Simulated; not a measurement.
**HfTeS monolayer, Janus under biaxial strain in the plane of the sheet**

Wanted: the shifts of the zone-centre modes of HfTeS monolayer, Janus with strain.

Main program and level: unnamed code; DFT PBEsol, scalar-relativistic, plane waves, PAW; PAW set soft_1.

### Step 1. Starting point

The cell holds 3 atoms: 1 Hf, 1 S and 1 Te. Cell: a = 3.720 Å, b = 3.720 Å, c = 30.000 Å, α = 90.0°, β = 90.0°, γ = 120.0°. Vacuum lies along c. The height across the vacuum is the one that the program set for its solve, not the one typed.

### Step 2. A rough relaxation first

The start is far from rest, so a relaxation with loose tolerances brings it close first. The program lengthens the typed cell of 20.0 Å along the normal to 30.0 Å, as its cut-off of the electrostatics needs, and moves no atom.

input.yaml reads:

```yaml
crystal:
  lattice:
    - [3.72, 0.0, 0.0]
    - [-1.86, 3.22161, 0.0]
    - [0.0, 0.0, 20.0]
  atoms:
    - { symbol: Hf, position: [0.0, 0.0, 0.5] }
    - { symbol: S, position: [0.333333, 0.666667, 0.575] }
    - { symbol: Te, position: [0.666667, 0.333333, 0.42] }
  periodic: [true, true, false]
kpoints:
  mp_grid: { grid: [6, 6, 1] }
hamiltonian:
  xc: pbesol
  pseudopotentials: { kind: paw, paw: { folder: soft_1 }, xc_functional: pbe }
scf:
  occupations: { method: gaussian, width: 0.1 }
output:
  forces: true
  stress: true
  eigenvalues: true
relax:
  adjacent_minimum: "off"
  f_tol: 0.05
  max_steps: 80
  cell: { stress_2d_tol: 0.02 }
```

The run is started by

```bash
$ dft run input.yaml --threads 8 --pin off --max-ram 16384MiB --backend cpu --events-out ev --progress --plain --runs-dir out
```

Numbers of over 12 decimals in the logs are rounded to 6 here.

The log of the run:

```text
[...]
F+E_penalty+E_count = -23388.79051306 eV   max|allowed force component| = 8.570e-3 eV/Å   (the final SCF, on the basis selected at the relaxed cell)
  cell:  # Å, volume = 360.3018 Å³
    - [3.723980, 2.9474798327810823e-19, 0]
    - [-1.861990, 3.225061, 0]
    - [0, 0, 30.0]
  atoms:
    - { symbol: Hf, position: [0, 0, 0.338983] }
    - { symbol: S, position: [0.333333, 0.666667, 0.382494] }
    - { symbol: Te, position: [0.666667, 0.333333, 0.275189] }
[key lines of the parts left out:]
SCF converged after 9 iterations
Free energy (F): -23388.790513 eV
Fermi energy:    -4.726010 eV
P = ½ c Tr σ = 0.0169 N/m
```

It took 9.6 s on 8 threads of Arm Neoverse V1, shared host; peak memory 0.84 GiB.

The steps of the relaxation:

| step | energy less that of the first step (eV) | largest force component (eV/Å) | volume (Å³) |
| --- | --- | --- | --- |
| 1 | 0.0000 | 4.2846 | 359.53 |
| 2 | -0.5875 | 0.6062 | 362.22 |
| 3 | -0.6005 | 0.0274 | 362.91 |
| 4 | -0.6014 | 0.0221 | 360.70 |
| 5 | -0.6015 | 0.0086 | 360.30 |
| 6* | -0.6015 | 0.0086 | 360.30 |

Relaxation steps marked * repeat the geometry before them on a plane-wave basis chosen anew for their cell, so energy and pressure can jump there.

The run keeps the 6 symmetry operations that it works with, so distortions that break them were not tested.

| cell as run | before | after | change |
| --- | --- | --- | --- |
| a (Å) | 3.720 | 3.724 | +0.1 % |
| b (Å) | 3.720 | 3.724 | +0.1 % |

The atoms that moved most (Å, along periodic axes as changes of fractional coordinates times the final cell, across vacuum about the mean position):

| atom | dx | dy | dz | length |
| --- | --- | --- | --- | --- |
| Hf1 | 0.000 | 0.000 | 0.170 | 0.170 |
| Te3 | 0.000 | 0.000 | -0.144 | 0.144 |
| S2 | 0.000 | 0.000 | -0.025 | 0.025 |

The relaxed structure:

```cif
data_structure
_symmetry_space_group_name_H-M 'P 1'
_symmetry_Int_Tables_number 1
_cell_length_a 3.7240
_cell_length_b 3.7240
_cell_length_c 30.0000
_cell_angle_alpha 90.000
_cell_angle_beta 90.000
_cell_angle_gamma 120.000
_cell_volume 360.30
loop_
_atom_site_label
_atom_site_type_symbol
_atom_site_fract_x
_atom_site_fract_y
_atom_site_fract_z
_atom_site_occupancy
Hf1 Hf 0.00000 0.00000 0.33898 1
S2 S 0.33333 0.66667 0.38249 1
Te3 Te 0.66667 0.33333 0.27519 1
```

Numbers from this step:

* gap on the k-mesh: 0 eV
* area per atom: 4.003 Å²

The relaxation ends with a largest force component of 0.0086 eV/Å.

### Step 3. Relaxation

Harmonic phonons are second derivatives at a point where the forces vanish, and they are wanted at zero stress, so atoms and cell are relaxed first.

input.yaml reads:

```yaml
crystal:
  lattice:
    - [3.7239796814, 0.0, 0.0]
    - [-1.8619898407, 3.2250610073, 0.0]
    - [0.0, 0.0, 30.0]
  atoms:
    - { symbol: Hf, position: [0.0, 0.0, 0.3389833639] }
    - { symbol: S, position: [0.3333333333, 0.6666666667, 0.3824940949] }
    - { symbol: Te, position: [0.6666666667, 0.3333333333, 0.2751892078] }
  periodic: [true, true, false]
kpoints:
  mp_grid: { grid: [15, 15, 1] }
hamiltonian:
  xc: pbesol
  pseudopotentials: { kind: paw, paw: { folder: soft_1 }, xc_functional: pbe }
scf:
  occupations: { method: gaussian, width: 0.1 }
output:
  forces: true
  stress: true
  eigenvalues: true
  write_density: true
  write_potential: true
  elf: true
  volumetric_format: npy
relax:
  adjacent_minimum: "off"
  f_tol: 0.005
  max_steps: 80
  cell: { stress_2d_tol: 0.02 }
```

The log of the run:

```text
[...]
Crystal: 3 atoms, lattice volume = 360.302 Å³
Basis set: ecut = 420 eV, 7085 PW (Γ), exchange–correlation on 50×50×432 points (8 copies of the dense FFT grid, shifted against one another)
Bands: 29, of which v1, the nominal top of the filled ones, is band 24 counted from 1 (23 counted from 0)
Symmetry: 6 space group operations
[...]
k-points: 27 of 225 (time reversal used)
[...]
SCF iter   1: F=—  HF=-23389.322741 eV  |F-HF|=—  |Δ(HF+E_count)|=         —  Δρ=1.76e-2  dr2=1.72e0  ethr=3.10e-3  ⟨swp⟩=13.9  Hψ=5507  notcnv=0
[...]
SCF iter  11: F=-23388.807266 eV  HF=-23388.807266 eV  |F-HF|=4.07e-9  |Δ(HF+E_count)|=   2.36e-8  Δρ=2.22e-7  dr2=1.44e-10  ethr=4.67e-12  ⟨swp⟩=10.4  Hψ=6452  notcnv=0
SCF 1 converged in 11 iterations: F = -23388.807266 eV  dr2 = 1.44e-10
[...]
relax step   1: F+E_penalty+E_count = -23388.80726557 eV  Δ(F+E_penalty+E_count) = +0.000e0 eV  max|allowed force component| = 4.191e-2 eV/Å  Δτ_max = 0.0000 Å  P = +0.110 N/m  Ω = 360.302 Å³  fix = [c, alpha, beta]  reactions: c +0.000 N/m  (11 SCF iters, dr2 threshold 1.00e-7 eV, accepted)
Crystal: 3 atoms, lattice volume = 361.568 Å³
[...]
SCF iter   5: F=-23388.807333 eV  HF=-23388.807333 eV  |F-HF|=2.50e-8  |Δ(HF+E_count)|=   1.18e-8  Δρ=3.21e-6  dr2=9.12e-8  ethr=2.29e-10  ⟨swp⟩=18.8  Hψ=9468  notcnv=0
SCF 2 converged in 5 iterations: F = -23388.807333 eV  dr2 = 9.12e-8
relax step   2: F+E_penalty+E_count = -23388.80733317 eV  Δ(F+E_penalty+E_count) = -6.760e-5 eV  max|allowed force component| = 6.212e-2 eV/Å  Δτ_max = 0.0108 Å  P = +0.144 N/m  Ω = 361.568 Å³  energy of the carried Pulay correction = -6.714e-5 eV  fix = [c, alpha, beta]  reactions: c +0.000 N/m  (5 SCF iters, dr2 threshold 1.10e-7 eV, accepted)
Crystal: 3 atoms, lattice volume = 361.823 Å³
Basis set: ecut = 420 eV, 7109 PW (Γ), exchange–correlation on 50×50×432 points (8 copies of the dense FFT grid, shifted against one another)
[...]
SCF iter   4: F=-23388.807533 eV  HF=-23388.807533 eV  |F-HF|=6.39e-8  |Δ(HF+E_count)|=   1.60e-6  Δρ=5.17e-6  dr2=1.75e-7  ethr=5.02e-10  ⟨swp⟩=19.9  Hψ=10034  notcnv=0
SCF 3 converged in 4 iterations: F = -23388.807533 eV  dr2 = 1.75e-7
relax step   3: F+E_penalty+E_count = -23388.80753337 eV  Δ(F+E_penalty+E_count) = -2.002e-4 eV  max|allowed force component| = 2.174e-2 eV/Å  Δτ_max = 0.0041 Å  P = +0.010 N/m  Ω = 361.823 Å³  energy of the carried Pulay correction = -8.063e-5 eV  fix = [c, alpha, beta]  reactions: c +0.000 N/m  (4 SCF iters, dr2 threshold 2.41e-7 eV, accepted)
[...]
relax step   4: F+E_penalty+E_count = -23388.80754747 eV  Δ(F+E_penalty+E_count) = -1.410e-5 eV  max|allowed force component| = 9.011e-4 eV/Å  Δτ_max = 0.0015 Å  P = +0.006 N/m  Ω = 362.015 Å³  energy of the carried Pulay correction = -9.078e-5 eV  fix = [c, alpha, beta]  reactions: c +0.000 N/m  (5 SCF iters, dr2 threshold 2.95e-8 eV, accepted)
[...]
SCF iter   9: F=-23388.807645 eV  HF=-23388.807645 eV  |F-HF|=4.73e-11  |Δ(HF+E_count)|=   4.30e-9  Δρ=1.08e-8  dr2=3.88e-13  ethr=1.00e-12  ⟨swp⟩=7.7  Hψ=4590  notcnv=0
SCF 5 converged in 9 iterations: F = -23388.807645 eV  dr2 = 3.88e-13
relax step   5: F+E_penalty+E_count = -23388.80764451 eV  Δ(F+E_penalty+E_count) = -9.704e-5 eV  max|allowed force component| = 9.554e-4 eV/Å  Δτ_max = 0.0000 Å  P = +0.006 N/m  Ω = 362.015 Å³  fix = [c, alpha, beta]  reactions: c +0.000 N/m  stress off target by 6.32e-3 N/m on what of the cell is left free  SCF on the basis re-selected at this cell (its energy is not comparable with the rows above)  (9 SCF iters)
[...]
WARN: The output density's exchange-correlation potential varies sharply where the density is thin. Do not read a vacuum level from v_tot or v_xc, or from such a field of the output density. On a cell that repeats whose density bears no net charge and no dipole along the vacuum's axis use v_es (v_loc + v_h of the components); under efield.dipole_correction with no amplitude use v_es + v_field, which holds any externa [...]
SCF converged after 9 iterations
Free energy (F): -23388.807645 eV
[...]
Internal energy: -23388.802933 eV  (E = F + TS)
E sigma→0 (E₀):  -23388.805289 eV
Entropy (-TS):   -0.004711 eV (-1.570 meV/atom)
Fermi energy:    -4.720472 eV
[...]
--- Forces (eV/Å), atoms counted from 1 ---
  atom   1  Hf     0.00000000     0.00000000     0.00052431
  atom   2  S      0.00000000    -0.00000000    -0.00095542
  atom   3  Te     0.00000000     0.00000000     0.00043104
  max |Σ_I F_I| component: 7.09e-8 eV/Å
--- 2D stress c σ (N/m, compression-positive) ---
        0.006317      -0.000000      -0.000000
       -0.000000       0.006317      -0.000000
       -0.000000      -0.000000       0.000000
  P = ½ c Tr σ = 0.0063 N/m
--- Band table (eV; the first three rows and the last of 27) ---
  k-point 0: bands = [... 20 lower, -8.4344, -6.9103, -4.4082, -4.4082, -3.9182, -3.9182, -3.2640, -1.3222, ... 1 higher]
  k-point 1: bands = [... 20 lower, -8.4182, -6.8004, -4.9943, -4.7060, -3.8191, -3.6035, -3.0794, -1.1861, ... 1 higher]
  k-point 2: bands = [... 20 lower, -8.3772, -6.6355, -5.9010, -5.1047, -3.9269, -3.1665, -2.8303, -1.2211, ... 1 higher]
  k-point 26: bands = [... 20 lower, -8.9530, -7.7836, -7.6972, -7.2511, -3.1639, -2.9194, -2.6598, -0.6250, ... 1 higher]
--- Relaxed structure (4 steps of the walk, 4 accepted, 1 SCFs on fresh bases) ---
[...]
cell:  # Å, volume = 362.0155 Å³
    - [3.732825, 3.2733621553490255e-19, 0]
    - [-1.866412, 3.232721, 0]
    - [0, 0, 30.0]
  atoms:
    - { symbol: Hf, position: [0, 0, 0.338932] }
    - { symbol: S, position: [0.333333, 0.666667, 0.382305] }
    - { symbol: Te, position: [0.666667, 0.333333, 0.275429] }
```

It took 29 s on 8 threads; peak memory 1 GiB.

Relaxation path:

| step | energy less that of the first step (eV) | largest force component (eV/Å) | volume (Å³) |
| --- | --- | --- | --- |
| 1 | 0.0000 | 0.0419 | 360.30 |
| 2 | -0.0001 | 0.0621 | 361.57 |
| 3 | -0.0003 | 0.0217 | 361.82 |
| 4 | -0.0003 | 0.0009 | 362.02 |
| 5* | -0.0004 | 0.0010 | 362.02 |

Relaxation steps marked * repeat the geometry before them on a plane-wave basis chosen anew for their cell, so energy and pressure can jump there.

The run keeps the 6 symmetry operations that it works with, so distortions that break them were not tested.

| cell as run | before | after | change |
| --- | --- | --- | --- |
| a (Å) | 3.724 | 3.733 | +0.2 % |
| b (Å) | 3.724 | 3.733 | +0.2 % |

Final coordinates:

```xyz
3
Lattice="3.7328 0.0000 0.0000 -1.8664 3.2327 0.0000 0.0000 0.0000 30.0000" Properties=species:S:1:pos:R:3
Hf    0.0000    0.0000   10.1680
S     0.0000    2.1551   11.4692
Te    1.8664    1.0776    8.2629
```

This step gave:

| Item | Value |
| --- | --- |
| area per atom | 4.022 Å² |

ELF in the ac plane at fractional y = 0.333, with atoms of Te within 0.2 Å of it. It is the smooth field of the valence electrons, not physical close to the nuclei.

Values, 24 rows by 14 columns, each cell a mean:
```
0.00 0.00 0.00 0.00 0.00 0.00 0.00 0.00 0.00 0.00 0.00 0.00 0.00 0.00
0.00 0.00 0.00 0.00 0.00 0.00 0.00 0.00 0.00 0.00 0.00 0.00 0.00 0.00
0.00 0.00 0.00 0.00 0.00 0.00 0.00 0.00 0.00 0.00 0.00 0.00 0.00 0.00
0.00 0.00 0.00 0.00 0.00 0.00 0.00 0.00 0.00 0.00 0.00 0.00 0.00 0.00
0.00 0.00 0.00 0.00 0.00 0.00 0.00 0.00 0.00 0.00 0.00 0.00 0.00 0.00
0.00 0.00 0.00 0.00 0.00 0.00 0.00 0.00 0.00 0.00 0.00 0.00 0.00 0.00
0.00 0.00 0.00 0.00 0.00 0.00 0.00 0.00 0.00 0.00 0.00 0.00 0.00 0.00
0.00 0.00 0.00 0.00 0.00 0.00 0.00 0.00 0.00 0.00 0.00 0.00 0.00 0.00
0.00 0.00 0.00 0.00 0.00 0.00 0.00 0.00 0.00 0.00 0.00 0.00 0.00 0.00
0.00 0.00 0.00 0.00 0.00 0.00 0.00 0.00 0.00 0.00 0.00 0.00 0.00 0.00
0.00 0.00 0.00 0.00 0.00 0.00 0.00 0.00 0.00 0.00 0.00 0.00 0.00 0.00
0.00 0.00 0.00 0.00 0.00 0.00 0.00 0.00 0.00 0.00 0.00 0.00 0.00 0.00
0.01 0.01 0.01 0.01 0.01 0.00 0.00 0.00 0.00 0.00 0.00 0.00 0.00 0.00
0.20 0.28 0.32 0.30 0.24 0.14 0.06 0.02 0.01 0.00 0.00 0.01 0.04 0.10
0.66 0.74 0.77 0.76 0.69 0.54 0.32 0.14 0.05 0.02 0.03 0.08 0.23 0.45
0.24 0.28 0.30 0.29 0.25 0.22 0.19 0.18 0.18 0.18 0.18 0.17 0.18 0.20
0.38 0.24 0.16 0.20 0.32 0.46 0.52 0.51 0.45 0.42 0.43 0.49 0.52 0.50
0.58 0.37 0.19 0.28 0.51 0.61 0.51 0.35 0.19 0.14 0.15 0.28 0.45 0.58
0.31 0.11 0.03 0.06 0.22 0.48 0.66 0.73 0.75 0.75 0.75 0.74 0.69 0.58
0.02 0.01 0.00 0.00 0.01 0.05 0.12 0.18 0.24 0.26 0.25 0.21 0.14 0.07
0.00 0.00 0.00 0.00 0.00 0.00 0.00 0.00 0.01 0.01 0.01 0.00 0.00 0.00
0.00 0.00 0.00 0.00 0.00 0.00 0.00 0.00 0.00 0.00 0.00 0.00 0.00 0.00
0.00 0.00 0.00 0.00 0.00 0.00 0.00 0.00 0.00 0.00 0.00 0.00 0.00 0.00
0.00 0.00 0.00 0.00 0.00 0.00 0.00 0.00 0.00 0.00 0.00 0.00 0.00 0.00
```
Columns run along a (3.7 Å), rows up along c (30.0 Å). Atoms in or near the plane, at fractional coordinates: Te at (0.67, 0.28).

Valence density in the ac plane at fractional y = 0.333, with atoms of Te within 0.2 Å of it. It is the smooth field of the valence electrons, not physical close to the nuclei.

Ten steps, logarithmic in the rise over the least value, from '0' (0 e/Å³) to '9' (10 e/Å³), each cell a mean:
```
00000000000000
00000000000000
00000000000000
00000000000000
00000000000000
00000000000000
00000000000000
00000000000000
00000000000000
00000000000000
00000000000000
00000000000000
00000000000000
00000000000000
22332210000011
23333211111112
22222234565433
21112347999753
00000011222211
00000000000000
00000000000000
00000000000000
00000000000000
00000000000000
```
Columns run along a (3.7 Å), rows up along c (30.0 Å). Atoms in or near the plane, at fractional coordinates: Te at (0.67, 0.28).

Electrostatic potential energy in the ac plane at fractional y = 0.333, with atoms of Te within 0.2 Å of it. With pseudopotentials it is smooth inside the atoms' cores, unlike the true potential.

Ten even steps from '_' (-15 eV) to '@' (0 eV), each cell a mean:
```
@@@@@@@@@@@@@@@@@@@@@@@@@@@@
@@@@@@@@@@@@@@@@@@@@@@@@@@@@
@@@@@@@@@@@@@@@@@@@@@@@@@@@@
@@@@@@@@@@@@@@@@@@@@@@@@@@@@
@@@@@@@@@@@@@@@@@@@@@@@@@@@@
@@@@@@@@@@@@@@@@@@@@@@@@@@@@
@@@@@@@@@@@@@@@@@@@@@@@@@@@@
@@@@@@@@@@@@@@@@@@@@@@@@@@@@
@@@@@@@@@@@@@@@@@@@@@@@@@@@@
@@@@@@@@@@@@@@@@@@@@@@@@@@@@
@@@@@@@@@@@@@@@@@@@@@@@@@@@@
@@@@@@@@@@@@@@@@@@@@@@@@@@@@
@@@@@@@@@@@@@@@@@@@@@@@@@@@@
@@@@@@@@@@@@@@@@@@@@@@@@@@@@
##**++****##%%@@@@@@@@@@%%%%
--......::==**##%%%%%%##**++
++++====++++----::::::::--==
**%%%%%%##--____--++++____..
@@@@@@@@@@%%%%##******####%%
@@@@@@@@@@@@@@@@@@@@@@@@@@@@
@@@@@@@@@@@@@@@@@@@@@@@@@@@@
@@@@@@@@@@@@@@@@@@@@@@@@@@@@
@@@@@@@@@@@@@@@@@@@@@@@@@@@@
@@@@@@@@@@@@@@@@@@@@@@@@@@@@
```
Columns run along a (3.7 Å; values clipped at the 3rd and 97th percentile), rows up along c (30.0 Å). Atoms in or near the plane, at fractional coordinates: Te at (0.67, 0.28).

(Part 1 of 3 ends here.)

[Logs are printed without paths, hosts, clocks, repeated set-up lines and the standing remarks that a program may print on its own settings, such as how far it seeks lower states.]

[Hosts, paths, dates, database ids (printed as entryN), source tags and the programs' standing remarks are cut or masked in the printed files.]
